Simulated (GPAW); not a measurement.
# Screening of a field by honeycomb GeSe monolayer, part 3 of 3

Aim: the dipole that a field along the normal induces in honeycomb GeSe monolayer.

GPAW 26.7.0; GPAW, PAW setups; layer in a repeated cell with vacuum, relaxation of atoms and in-plane cell (the session's first sound run).

So far. Step 5 (In a field): The dipole is now 0.00491 e Å, against 0.031 in the run without a field. Step 8 (Field on): The dipole is now 0.0562 e Å, against 0.031 in the run without a field.

## 9. In a field

run.py

```python
import json
import numpy as np
from ase import Atoms
from gpaw import GPAW, PW
from gpaw.external import ConstantElectricField

slab = Atoms(
    ['Se', 'Ge'],
    positions=[
        [1.83375, 1.05872, 9.00000],
        [0.00000, 2.11743, 10.44662]],
    cell=[[3.6675, 0.0, 0.0], [-1.83375, 3.17614, 0.0], [0.0, 0.0, 19.4466]],
    pbc=[True, True, False])

slab.calc = GPAW(mode=PW(400), xc='PBE', kpts={'size': (9, 9, 1), 'gamma': True},
                 occupations={'name': 'fermi-dirac', 'width': 0.05}, nbands='200%',
                 convergence={'density': 1e-05}, maxiter=200,
                 poissonsolver={'dipolelayer': 'xy'},
                 external=ConstantElectricField(0.2, [0, 0, 1]),
                 symmetry={'tolerance': 1e-3}, txt='slab.txt')
result = {}
energy = slab.get_potential_energy()
fermi = slab.calc.get_fermi_level()
v = slab.calc.get_electrostatic_potential().mean((0, 1)) - fermi
n = slab.calc.get_pseudo_density().mean((0, 1))
L = slab.cell[2, 2]
z = np.arange(len(v)) * L / len(v)
low, high = slab.positions[:, 2].min(), slab.positions[:, 2].max()
below, above = np.interp([low - 6.8, high + 6.8], z, v)
slopes = [np.interp(x, z, np.gradient(v, z)) for x in (low - 6.8, high + 6.8)]
eps = np.array([[slab.calc.get_eigenvalues(k, s) for k in range(len(slab.calc.get_ibz_k_points()))]
                for s in range(slab.calc.get_number_of_spins())]) - fermi
top, bottom = eps[eps < 0].max(), eps[eps > 0].min()
dipole = slab.get_dipole_moment()[2]
print(f'energy {energy:.4f} eV, Fermi level {fermi:.4f} eV, dipole {dipole:.5f} e A')
print(f'potential 6.8 A off the faces, from the Fermi level: lower {below:.4f} eV, upper {above:.4f} eV')
print(f'slope of the potential there: lower {slopes[0]:.5f}, upper {slopes[1]:.5f} eV/A')
print(f'nearest levels on the mesh: {top:.4f} and {bottom:.4f} eV')
print('magnetic moment', round(slab.get_magnetic_moment(), 3))
result.update(energy=energy, fermi=fermi, dipole=dipole, below=below, above=above, slopes=slopes, edges=[top, bottom],
              z=z.tolist(), v=v.tolist(), n=n.tolist(), positions=slab.positions.tolist(),
              forces=slab.get_forces(apply_constraint=False).tolist(), moments=slab.get_magnetic_moments().tolist())
json.dump(result, open('result.json', 'w'))
```

On the command line:

```sh
$ OMP_NUM_THREADS=1 OPENBLAS_NUM_THREADS=1 python run.py
```

Elapsed: 27 s, on 1 thread of Arm Neoverse V2, shared host; peak memory 0.22 GiB.

Electrostatic potential energy of an electron (without an applied field's), less the Fermi level, planar mean against z:

```
z (Å)  electrostatic potential energy of an electron (without an applied field's), less the Fermi level, planar mean (eV)
  0.0                                                                                                                4.67
  0.5                                                                                                                5.31
  1.0                                                                                                                5.31
  1.5                                                                                                                5.31
  2.0                                                                                                                5.31
  2.5                                                                                                                5.31
  3.0                                                                                                                5.31
  3.5                                                                                                                5.31
  4.0                                                                                                                5.31
  4.5                                                                                                                5.31
  5.0                                                                                                                5.31
  5.5                                                                                                                5.31
  6.0                                                                                                                5.30
  6.5                                                                                                                5.27
  7.0                                                                                                                5.17
  7.5                                                                                                                4.74
  8.0                                                                                                                2.92
  8.5                                                                                                               -4.30
  9.0                                                                                                               -16.1
  9.5                                                                                                               -7.29
 10.0                                                                                                               -7.58
 10.5                                                                                                               -13.2
 11.0                                                                                                               -3.74
 11.5                                                                                                                1.79
 12.0                                                                                                                3.44
 12.5                                                                                                                3.88
 13.0                                                                                                                3.99
 13.5                                                                                                                4.03
 14.0                                                                                                                4.03
 14.5                                                                                                                4.04
 15.0                                                                                                                4.04
 15.5                                                                                                                4.04
 16.0                                                                                                                4.04
 16.5                                                                                                                4.04
 17.0                                                                                                                4.04
 17.5                                                                                                                4.04
 18.0                                                                                                                4.04
 18.5                                                                                                                4.04
 19.0                                                                                                                4.04
```

The dipole is now 0.0818 e Å, against 0.031 in the run without a field.

## 10. Field on

Edit run.py of step 9 so:

```diff
@@ -18,3 +18,3 @@
                  poissonsolver={'dipolelayer': 'xy'},
-                 external=ConstantElectricField(0.2, [0, 0, 1]),
+                 external=ConstantElectricField(0.3, [0, 0, 1]),
                  symmetry={'tolerance': 1e-3}, txt='slab.txt')
```

It took 27 s on 1 thread; peak memory 0.22 GiB.

The dipole is now 0.107 e Å, against 0.031 in the run without a field.

## 11. The series

The members are put on one axis.

This step: induced dipole against applied field (GPAW 26.7.0).

The dipole along the normal by field:

```
field (V/Å)  dipole along the normal (e·Å)
     -0.200                        -0.0208
     -0.100                        0.00491
     -0.050                         0.0178
      0.000                         0.0313
      0.050                         0.0434
      0.100                         0.0562
      0.200                         0.0818
      0.300                          0.107
```

## 12. Outcome

* work function, upper and lower face (Fermi level placed in the gap by the smearing): 4.517 and 4.993 eV
* ionisation energy from the upper face (highest filled level on the mesh): 5.61 eV
* electron affinity from the upper face (lowest empty Kohn-Sham level on the mesh): 3.31 eV
* dipole along the normal: 0.0313 e Å
* induced dipole per field: 0.257 e Å per V/Å
* out-of-plane polarisability per area, α/(ε0 A): 3.98 Å

What this shows: The field induces 0.257 e Å per V/Å, a polarisable thickness α/(ε0 A) of 3.98 Å beside 1.45 Å between the outermost nuclei. A perfect conductor would give the distance between its two image planes; a dielectric of thickness t gives t(1 - 1/ε). The two faces differ by 0.48 eV, the step that the slab's dipole makes (e p/(ε0 A) gives 0.49 eV), so the dipole layer is needed. The levels nearest the Fermi level on the mesh lie 2.30 eV apart, so the slab is gapped there: the smearing puts the Fermi level inside the gap, and from either face the ionisation energy is the work function plus 1.1 eV. Both are Kohn-Sham levels on the mesh, and semilocal gaps are too small, so the affinity tends to come out too large and the ionisation energy too small. The induced dipole is linear in the field over this range. The relaxation of atoms and cell ran in a fully periodic cell without the dipole layer, so the atoms of this polar layer felt a small spurious field. The layer's cell and atoms come from the relaxation; spin-orbit coupling and temperature are left out.

[Logs are printed without paths, hosts, clocks, repeated set-up lines and the standing remarks that a program may print on its own settings, such as how far it seeks lower states.]

[Hosts, paths, dates, database ids (printed as entryN), source tags and the programs' standing remarks are cut or masked in the printed files.]
